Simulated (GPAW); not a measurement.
# Polarising 1T-SrI2 monolayer with a field along the normal

The dipole of the cell at several fields, atoms fixed. What does the strongest field give, and what length does the slope stand for?

**Method.** GPAW 26.7.0, plane waves (400 eV), PAW setups, PBE, 9×9 mesh, a dipole layer in the vacuum; geometry relaxed without an applied field with GPAW. The cell's area is 20.34 Å², and e/ε0 = 180.95 V Å.

What came out, but for one run:

| field (V/Å) | dipole (e Å) |
| --- | --- |
| −0.2 | −0.1107 |
| −0.1 | −0.0553 |
| −0.05 | −0.0277 |
| 0.05 | 0.0277 |
| 0.1 | 0.0553 |
| 0.2 | 0.1107 |
| 0.3 | ? |

**Question.** What is the dipole at 0.3 V/Å?

Worked answer. A line through the 6 points has the slope α = 0.553 e Å per V/Å and the intercept p₀ = 0.0000 e Å (r.m.s. residual 3.1e−05). At 0.3 V/Å it gives p = 0.0000 + 0.553 × 0.3 = 0.1660 e Å; the run gives 0.1660 e Å, so the response stays linear to 0.0 % of the induced part. Dividing by ε0 and the area: α/(ε0 A) = 0.553 × 180.95 / 20.34 = 4.92 Å, against 3.58 Å between the outer nuclei. For a gapped layer this length is t(1 − 1/ε), so it fixes ε only once a thickness t is chosen.

Caveats: This is the electronic response alone; ions that move would add to it in polar layers. No run was spin-polarised, so magnetic states weren't tested. Spin-orbit coupling is left out, which matters for the heavier atoms here.

Measured cost of this study's runs, whether or not they are used above (GPAW, PBE, SrI2, 3 atoms, k-mesh 9×9), all on 1 thread of Intel Xeon Platinum 8259CL at 2.50GHz (Skylake/Cascade Lake), shared host:

| run | cutoff | runs | wall time |
| --- | --- | --- | --- |
| relaxation | 600 eV | 1 | 10 min |
| whole script | 400 eV | 8 | 45 s to 2 min each |
